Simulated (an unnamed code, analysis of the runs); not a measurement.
# Scatterers in a linear Ag chain, part 3 of 5

Which defect blocks the current most, and in which spin?

unnamed code; DFT PBE, plane waves, PAW; relaxation of a chain's period (the session's first sound run).

So far, absolute moment (μB): step 4 (relaxing the junction, 12 atoms, spin collinear, start atoms) 2.34.

## (5) Transmission, 12 atoms, spin collinear, start atoms

This step: DFT PBE, plane waves, PAW; transmission of a junction in a chain (unnamed code).

The cell is now read as a scatterer between two semi-infinite leads, named by two sites one period apart. The scattering states in its self-consistent potential are matched to the leads' states at each energy. One point across is taken, as for a wire in vacuum.

input.yaml reads:

```yaml
crystal:
  lattice:
    - [7.5, 0.0, 0.0]
    - [0.0, 7.5, 0.0]
    - [0.0, 0.0, 31.5132234258]
  atoms:
    - { symbol: Ag, position: [0.5, 0.5, 0.0] }
    - { symbol: Ag, position: [0.5, 0.5, 0.084190117] }
    - { symbol: Ag, position: [0.5, 0.5, 0.168380233] }
    - { symbol: Ag, position: [0.5, 0.5, 0.25257035] }
    - { symbol: Ag, position: [0.5, 0.5, 0.3359070284] }
    - { symbol: Pt, position: [0.5, 0.5, 0.4180993304], spin: 0.73 }
    - { symbol: Ag, position: [0.5, 0.5, 0.49957905], spin: 0.06 }
    - { symbol: Pt, position: [0.5, 0.5, 0.5810706483], spin: 0.73 }
    - { symbol: Ag, position: [0.5, 0.5, 0.663239534] }
    - { symbol: Ag, position: [0.5, 0.5, 0.74742965] }
    - { symbol: Ag, position: [0.5, 0.5, 0.831619767] }
    - { symbol: Ag, position: [0.5, 0.5, 0.915809883] }
magnetization:
  spin_polarized: true
kpoints:
  mp_grid: { grid: [1, 1, 4] }
scf:
  occupations: { method: fermi_dirac, width: 0.05 }
hamiltonian:
  xc: pbe
output:
  transmission:
    e_range: [-2, 2]
    de: 0.035
    kmesh: [1, 1]
    reduced_basis: true
    leads: [[11, 0]]
  dos: { projected: true, e_range: [-4, 3] }
  write_potential: true
  write_density: true
  volumetric_format: npy
  elf: true
```

Launch:

```console
$ dft run input.yaml --threads 4 --pin off --max-ram 8192MiB --backend cpu --events-out ev --progress --plain --runs-dir out
```

Numbers of over 12 decimals in the logs are rounded to 6 here.

The program printed:

```text
[...]
Crystal: 12 atoms, lattice volume = 1772.619 Å³
Basis set: ecut = 420 eV, 34633 PW (Γ)
Bands: 137, of which v1, the nominal top of the filled ones, is band 113 counted from 1 (112 counted from 0)
Symmetry: 8 space group operations
[...]
k-points: 3 of 4 (time reversal used)
[...]
Starting moments: Σ|m| = 1.52 μB on 3 of 12 sites
[...]
SCF iter   1: F=—  HF=-100931.702480 eV  |F-HF|=—  |Δ(HF+E_count)|=         —  Δρ=6.86e-3 (↑4.34e-3 ↓6.86e-3)  dr2=9.34e0  dr2_m=6.26e-2  M=1.242 μB ∫|m|=1.275 μB  β_m=0.30  ethr=3.10e-3  ⟨swp⟩=7.3  Hψ=3409  notcnv=0  defer=4
[...]
SCF iter  28: F=-100931.086967 eV  HF=-100931.086967 eV  |F-HF|=1.28e-8  |Δ(HF+E_count)|=   2.71e-9  Δρ=4.40e-7 (↑1.99e-7 ↓4.40e-7)  dr2=1.68e-8  dr2_m=5.78e-10  M=2.091 μB ∫|m|=2.332 μB  ethr=5.28e-12  ⟨swp⟩=10.8  Hψ=3310  notcnv=0
SCF 1 converged in 28 iterations: F = -100931.086967 eV  dr2 = 1.68e-8
[...]
transmission: 80 of 480 steps passed
transmission: 120 of 480 steps passed
[...]
transmission: 480 of 480 steps passed
Symmetry: 4 space group operations
[...]
SCF iter   3: F=—  HF=-100931.084970 eV  |F-HF|=—  |Δ(HF+E_count)|=   1.03e-2  Δρ=4.57e-4 (↑1.46e-4 ↓4.57e-4)  dr2=1.90e-2  dr2_m=6.03e-4  M=2.086 μB ∫|m|=2.324 μB  ethr=4.42e-7  ⟨swp⟩=1.0  Hψ=2447  notcnv=0
an SCF along what the orbitals of the run's state read of its open shells (or to have them read: on a GPU, or by another smearing), with 4 of the crystal's symmetry operations given up, reached no lower state that the run goes on to. This is no proof of a minimum
WARN: The output density's exchange-correlation potential varies sharply where the density is thin. Do not read a vacuum level from v_tot or v_xc, or from such a field of the output density. On a cell that repeats whose density bears no net charge and no dipole along the vacuum's axis use v_es (v_loc + v_h of the components); under efield.dipole_correction with no amplitude use v_es + v_field, which holds any externa [...]
SCF converged after 28 iterations
Magnetization: 2.0908 μB (114.0454 up, 111.9546 down)
Absolute magnetization: 2.3331 μB (∫|ρ↑−ρ↓|, with the PAW one-centre terms)
[...]
Per-site moments (μB) at R_I (Å): [(-0.00528397, 1.094405), (0.00462314, 1.094405), (-0.00571874, 1.094405), (0.00473276, 1.083311), (0.015577, 1.068435), (0.728349, 1.059172), (0.055024, 1.059172), (0.727731, 1.059326), (0.015353, 1.068130), (0.00489913, 1.094405), (-0.00572822, 1.094405), (0.00463388, 1.094405)]
Free energy (F): -100931.086967 eV
[...]
Internal energy: -100930.925310 eV  (E = F + TS)
E sigma→0 (E₀):  -100931.006139 eV
Entropy (-TS):   -0.161657 eV (-13.471 meV/atom)
Fermi energy:    -2.677537 eV
[...]
--- Band table (eV; the first three rows and the last of 6) ---
  k-point 0 ↑: bands = [... 109 lower, -3.3273, -3.3046, -3.0772, -3.0772, -2.8312, -2.6092, -1.6618, -1.5220, ... 20 higher]
  k-point 1 ↑: bands = [... 109 lower, -3.3137, -3.2675, -3.0772, -3.0772, -2.9212, -2.4846, -1.9128, -1.2280, ... 20 higher]
  k-point 2 ↑: bands = [... 109 lower, -3.3125, -3.2160, -3.0772, -3.0772, -2.9959, -2.3361, -2.1046, -0.8502, ... 20 higher]
  k-point 2 ↓: bands = [... 109 lower, -2.8085, -2.7766, -2.7118, -2.6955, -2.5818, -2.2712, -2.0984, -0.8269, ... 20 higher]
--- Transmission ---
  basis      : 497 plane waves across, 40 finite elements along
  points     : 1, standing for a mesh of 1 x 1
[...]
crystal 0  : Ag1, at the sites [11, 0], period 2.6531 Å, over 21.22 Å; its Hamiltonian steps by up to 88.0 meV: too much for a lead, lay more layers or, if its atoms are ordered, name the step of that order
[...]
filled         : 9.3 meV under the level at which it is neutral
    channels       : 1.000000e0 up, 1.000000e0 down
[...]
junction   : crystal 0 to crystal 0, -0.63 to 28.23 Å
    transmission   : 4.981428e-1 up, 9.054742e-1 down
    error estimate : 4.526780e-5 up, 6.862996e-5 down from the reduction of the transverse basis, at the most 1.091960e-2 at -0.635000 eV
    conductance    : 9.3328e13 S/m² at 300 K (9.3078e13 on every other energy)
    error estimate : 0.3 % from the energy spacing and 0.0 % from band edges of the leads and from resonances (wavevectors taken as independent; lower de), 0.0 % from the reduction of the transverse basis, 47.1 % from the steps of its leads' Hamiltonians or their offsets (lay more layers), 2.3 % from the distance to neutral
    resistance     : 2.0902e-3 Ω µm² beyond half of each lead's own
```

Wall time 4.3 min (4 threads of Arm Neoverse V1, shared host); peak memory 4.9 GiB.

Numbers from this step:

| Property | Result |
| --- | --- |
| energy at zero smearing | -100931.0061 eV |
| total moment | 2.091 μB |
| absolute moment | 2.333 μB |
| transmission at the energy nearest the Fermi level, spin up | 0.4981 |
| transmission at the energy nearest the Fermi level, spin down | 0.9055 |
| channels at the energy nearest the Fermi level, spin up | 1 |
| channels at the energy nearest the Fermi level, spin down | 1 |
| step of the lead's Hamiltonian | 88 meV |
| conductance of the junction | 0.6775 G₀ |

The transmission by energy, zero at the Fermi level:

```csv
energy (eV),spin up,spin down
-2.000,0.140,0.0940
-1.895,0.0870,0.0576
-1.790,0.0212,0.0118
-1.685,0,0
-1.615,0,0
-1.510,0,0
-1.405,0,0
-1.300,0,0
-1.195,0,0
-1.090,2.7e-4,0
-0.985,0.0361,0.00788
-0.915,0.393,0.0114
-0.880,0.936,0.0138
-0.810,0.603,0.0192
-0.705,0.323,0.0258
-0.635,0.742,0.0295
-0.600,0.244,0.0315
-0.495,0.262,0.0373
-0.390,0.303,0.0371
-0.285,0.361,0.0158
-0.215,0.401,1.9e-4
-0.110,0.456,0.245
-0.005,0.498,0.905
0.065,0.521,1.000
0.100,0.531,0.968
0.205,0.560,0.886
0.310,0.592,0.815
0.415,0.628,0.780
0.485,0.655,0.772
0.590,0.700,0.779
0.695,0.746,0.802
0.800,0.793,0.832
0.905,0.837,0.865
1.010,0.876,0.897
1.115,0.909,0.924
1.185,0.927,0.939
1.290,0.950,0.958
1.395,0.968,0.972
1.500,0.980,0.982
1.605,0.989,0.989
1.710,0.995,0.994
1.815,0.998,0.997
1.885,0.999,0.999
```

Table of open channels of the lead by energy, zero at the Fermi level:

```csv
energy (eV),spin up,spin down
-2.00,3,3
-1.90,1,1
-1.79,1,1
-1.69,0,0
-1.58,0,0
-1.48,0,0
-1.37,0,0
-1.23,0,0
-1.12,0,0
-1.02,1,1
-0.92,1,1
-0.81,1,1
-0.70,1,1
-0.60,1,1
-0.49,1,1
-0.39,1,1
-0.28,1,1
-0.18,1,1
-0.07,1,1
-0.01,1,1
0.07,1,1
0.17,1,1
0.28,1,1
0.38,1,1
0.48,1,1
0.59,1,1
0.69,1,1
0.80,1,1
0.91,1,1
1.01,1,1
1.11,1,1
1.22,1,1
1.36,1,1
1.47,1,1
1.57,1,1
1.68,1,1
1.78,1,1
1.89,1,1
1.99,1,1
```

Projected DOS an atom over height of the atomic layer and energy from the Fermi level. Layers: Ag Ag Ag Ag Ag Pt Ag Pt Ag Ag Ag Ag (hydrogen named only where alone); broadened by a Gaussian of 0.15 eV, since few k-points sample the long cell.

Values in states/eV, 22 rows by 12 columns, each cell a mean:
```
 0.3  0.2  0.1  0.3  0.2  0.1  0.4  0.1  0.2  0.3  0.2  0.2
 0.2  0.2  0.2  0.2  0.2  0.1  0.3  0.1  0.2  0.2  0.2  0.2
 0.1  0.4  0.3  0.2  0.4  0.2  0.3  0.1  0.4  0.2  0.3  0.4
 0.1  0.4  0.3  0.2  0.4  0.1  0.4  0.1  0.4  0.2  0.3  0.4
 0.4  0.2  0.4  0.2  0.4  0.8  0.3  0.8  0.4  0.2  0.4  0.2
 0.6  0.2  0.6  0.3  0.6  4.3  0.7  4.3  0.6  0.3  0.6  0.2
 0.3  0.6  0.3  0.5  0.7  7.9  1.1  7.9  0.7  0.5  0.3  0.6
 0.4  0.7  0.3  0.9  0.7  6.7  1.1  6.7  0.7  0.9  0.3  0.7
 1.0  0.5  0.7  1.2  0.6  7.6  0.7  7.6  0.6  1.2  0.7  0.5
 1.1  1.3  1.4  1.2  0.6  7.4  0.4  7.4  0.6  1.2  1.4  1.3
 0.9  1.0  0.8  0.5  1.3  3.7  1.1  3.7  1.3  0.5  0.8  1.0
 0.2  0.1  0.2  0.1  1.6  1.7  1.4  1.7  1.6  0.1  0.2  0.1
 0.7  0.7  0.5  0.3  0.4  0.4  0.3  0.4  0.4  0.3  0.5  0.7
 2.6  2.9  2.7  2.0  0.4  0.2  0.1  0.2  0.3  2.0  2.7  2.9
 2.6  3.1  3.6  4.9  1.1  0.3  0.3  0.3  1.0  4.8  3.6  3.2
 5.0  6.6  3.3 10.3  3.8  0.3  2.8  0.3  3.6 10.4  3.4  6.5
 8.3 10.8  7.9  9.0 10.0  0.3  9.9  0.3 10.0  9.2  7.9 10.9
 7.6  5.0  8.4  3.0  7.7  0.3  6.6  0.3  7.9  3.1  8.3  5.0
 3.5  2.1  3.7  1.4  4.1  0.7  7.1  0.7  4.4  1.6  3.6  2.1
 3.6  2.7  3.3  2.9  4.2  0.7  4.4  0.7  4.3  2.9  3.4  2.6
 2.8  2.7  3.2  2.5  2.4  0.3  1.2  0.3  2.2  2.3  3.1  2.8
 0.9  0.9  1.0  0.8  0.8  0.2  0.7  0.2  0.8  0.7  0.9  0.9
```
Columns: height of the atomic layer (Å) from 0 to 28.9; rows upwards: energy from the Fermi level (eV) from -3.98 to 1.47.

Spin density in the ca plane at fractional y = 0.500, with atoms of Ag and Pt within 0.2 Å of it.

Values in e/Å³, 11 rows by 16 columns, each cell a mean:
```
0.00 0.00 0.00 0.00 0.00 0.00 0.00 0.00 0.00 0.00 0.00 0.00 0.00 0.00 0.00 0.00
0.00 0.00 0.00 0.00 0.00 0.00 0.00 0.00 0.00 0.00 0.00 0.00 0.00 0.00 0.00 0.00
0.00 0.00 0.00 0.00 0.00 0.00 0.00 0.00 0.00 0.00 0.00 0.00 0.00 0.00 0.00 0.00
0.00 0.00 0.00 0.00 0.00 0.00 0.00 0.00 0.00 0.03 0.01 0.00 0.00 0.00 0.03 0.01
0.00 0.00 0.00 0.00 0.00 0.00 0.00 0.00 0.02 0.08 0.02 0.01 0.01 0.01 0.08 0.03
0.00 0.00 0.00 0.00 0.00 0.00 0.02 0.01 0.11 0.27 0.11 0.04 0.05 0.05 0.28 0.16
0.00 0.00 0.00 0.00 0.00 0.00 0.00 0.00 0.01 0.06 0.01 0.00 0.00 0.00 0.06 0.01
0.00 0.00 0.00 0.00 0.00 0.00 0.00 0.00 0.00 0.02 0.00 0.00 0.00 0.00 0.02 0.01
0.00 0.00 0.00 0.00 0.00 0.00 0.00 0.00 0.00 0.00 0.00 0.00 0.00 0.00 0.00 0.00
0.00 0.00 0.00 0.00 0.00 0.00 0.00 0.00 0.00 0.00 0.00 0.00 0.00 0.00 0.00 0.00
0.00 0.00 0.00 0.00 0.00 0.00 0.00 0.00 0.00 0.00 0.00 0.00 0.00 0.00 0.00 0.00
```
Columns run along c (16.0 Å, from fractional 0.12 to 0.63 of the cell), rows up along a (7.5 Å). Atoms in or near the plane, at fractional coordinates: Ag at (0.17, 0.50), Ag at (0.25, 0.50), Ag at (0.34, 0.50), Pt at (0.42, 0.50), Ag at (0.50, 0.50), Pt at (0.58, 0.50).

ELF in the ca plane at fractional y = 0.500, with atoms of Ag and Pt within 0.2 Å of it. It is the smooth field of the valence electrons, not physical close to the nuclei.

Ten even steps from '0' (0.00) to '9' (0.83), each cell a mean:
```
00000000000000000000000000000000000000000000
00000000000000000000000000000000000000000000
00000000000110000000000000000000000000000000
00011100011111100000000011110000000000111110
11111111111111111111101122221100111001122221
11112111112222111111111233332111111112233332
11222221122222211222212344443212222113344432
22244422123443212344322355654223443223456543
22467642236775212577522367774224776323677753
22589852247996313699732368874226997423688752
22578742247885213688632368874225887323688752
22356532235654212466422357764223565223567643
12233321123332212233212344443212332223444443
11122211122222111122111333333211221112333332
11111111111221111111111222222111111111222221
11111110111111100111000111111000000001111111
00000000001111000000000001100000000000011100
00000000000000000000000000000000000000000000
00000000000000000000000000000000000000000000
00000000000000000000000000000000000000000000
```
Columns run along c (16.0 Å, from fractional 0.12 to 0.63 of the cell), rows up along a (7.5 Å). Atoms in or near the plane, at fractional coordinates: Ag at (0.17, 0.50), Ag at (0.25, 0.50), Ag at (0.34, 0.50), Pt at (0.42, 0.50), Ag at (0.50, 0.50), Pt at (0.58, 0.50).

Electrostatic potential energy in the ca plane at fractional y = 0.500, with atoms of Ag and Pt within 0.2 Å of it. With pseudopotentials it is smooth inside the atoms' cores, unlike the true potential.

Ten even steps from '0' (-45 eV) to '9' (3 eV), each cell a mean:
```
99999999999999999999999999999999999999999999
99999999999999999999999999999999999999999999
99999999999999999999999999999999999999999999
99999999999999999999999999999999999999999999
99999999999999999999999999999999999999999999
99999999999999999999999999999999999999999999
99988899999889999988999998899999889999988899
99765689986557898755689864358987556899743589
88521258863124787311378710005874213687200048
87300047841002685200158500003762001476000027
87410147852013786200268600004873002587100038
98643468874336898533589841037886334788510268
99877789998778999877899987789998778999876799
99999999999999999999999999999999999999999999
99999999999999999999999999999999999999999999
99999999999999999999999999999999999999999999
99999999999999999999999999999999999999999999
99999999999999999999999999999999999999999999
99999999999999999999999999999999999999999999
99999999999999999999999999999999999999999999
```
Columns run along c (16.0 Å, from fractional 0.12 to 0.63 of the cell; values clipped at the 3rd and 97th percentile), rows up along a (7.5 Å). Atoms in or near the plane, at fractional coordinates: Ag at (0.17, 0.50), Ag at (0.25, 0.50), Ag at (0.34, 0.50), Pt at (0.42, 0.50), Ag at (0.50, 0.50), Pt at (0.58, 0.50).

By hand: the program gives 9.3328 × 10^13 S/m² over the cell's cross-section of 56.25 Å² = 5.625 × 10^-19 m², so one cell conducts 5.250 × 10^-5 S. Divided by G0 = 2e²/h = 7.748 × 10^-5 S this is 0.678 G0, a resistance of 19.0 kΩ.

The conductance is 0.678 G₀, with 1 spin-up and 1 spin-down channels open in the lead. The lead's Hamiltonian steps by 88.0 meV, which the program calls too much for a lead. The largest term of the program's error estimate is 47 %.

## (6) Landauer integrals, 12 atoms

This step: Landauer integrals over the computed T(E), interpolated linearly between its energies (analysis of the runs above).

Conductance and thermopower are moments of T(E) over the thermal window; sliding the window along E stands for a gate that leaves T(E) rigid.

This step gave:

| Quantity | Value |
| --- | --- |
| conductance at 300 K, interpolated from T(E) | 0.6748 G₀ |
| thermopower at 300 K | -19.27 μV/K |
| Lorenz number over L0 | 0.8787 |
| spin polarisation of the transmission | -29.43 % |

T(E) held rigid; rough near sharp steps of T(E). The conductance at 300 K by shift of the leads' level:

shift of the leads' level (eV), log10 conductance at 300 K (G₀) and a bar from the least value:
```
    -1.05       -2.0 
    -0.90       -0.6 ######################
    -0.80       -0.5 ######################
    -0.65       -0.6 ####################
    -0.55       -0.8 ##################
    -0.40       -0.8 ##################
    -0.30       -0.7 ###################
    -0.15       -0.5 ######################
     0.00       -0.2 ###########################
     0.10       -0.1 ############################
     0.25       -0.1 ############################
     0.35       -0.2 ############################
     0.50       -0.1 ############################
     0.60       -0.1 ############################
     0.75       -0.1 #############################
     0.90       -0.1 #############################
     1.00       -0.1 #############################
     1.15        0.0 ##############################
     1.25        0.0 ##############################
     1.40        0.0 ##############################
     1.50        0.0 ##############################
     1.65        0.0 ##############################
```

T(E) held rigid; rough near sharp steps of T(E). Table of thermopower at 300 K by shift of the leads' level:

```csv
shift of the leads' level (eV),thermopower at 300 K (μV/K)
-1.05,-244
-0.90,-66.3
-0.80,33.2
-0.65,-1.56
-0.55,18.6
-0.40,-8.17
-0.30,-8.31
-0.15,-45.9
0.00,-19.3
0.10,-0.436
0.25,1.94
0.35,0.213
0.50,-2.03
0.60,-2.91
0.75,-3.35
0.90,-3.05
1.00,-2.63
1.15,-1.92
1.25,-1.48
1.40,-0.956
1.50,-0.690
1.65,-0.393
```

The two levels move by half the bias each and T(E) is held rigid. Table of current from the zero-bias T(E) by bias:

```csv
bias (V),current from the zero-bias T(E) (μA)
0.000,0
0.100,5.15
0.200,9.88
0.300,14.1
0.400,17.9
0.500,21.5
0.600,25.0
0.700,28.4
0.800,31.8
0.900,35.2
1.000,38.6
1.100,42.0
1.200,45.5
1.300,49.2
1.400,53.1
1.500,56.9
1.600,61.0
1.700,65.5
1.800,70.1
1.900,74.2
2.000,77.9
```

By hand, Mott's formula: S = −(π²k²T/3e) d ln T/dE, and π²k²T/3e = 7.33 μV/K × eV at 300 K. The computed T is 0.957 at -0.075 eV and 1.52 at +0.065 eV (both spins added), so d ln T/dE ≈ 3.30 per eV and S ≈ -24.2 μV/K, against -19.3 from the integrals. The two differ since ln T is not straight over the thermal window.

The thermopower is -19.3 μV/K. The Lorenz ratio is 0.88, where the Wiedemann-Franz law gives 1. Moving the level by up to 0.1 eV either way gives -49 to -0.44 μV/K.

(Part 3 of 5 ends here.)

[Logs are printed without paths, hosts, clocks, repeated set-up lines and the standing remarks that a program may print on its own settings, such as how far it seeks lower states.]

[Hosts, paths, dates, database ids (printed as entryN), source tags and the programs' standing remarks are cut or masked in the printed files.]
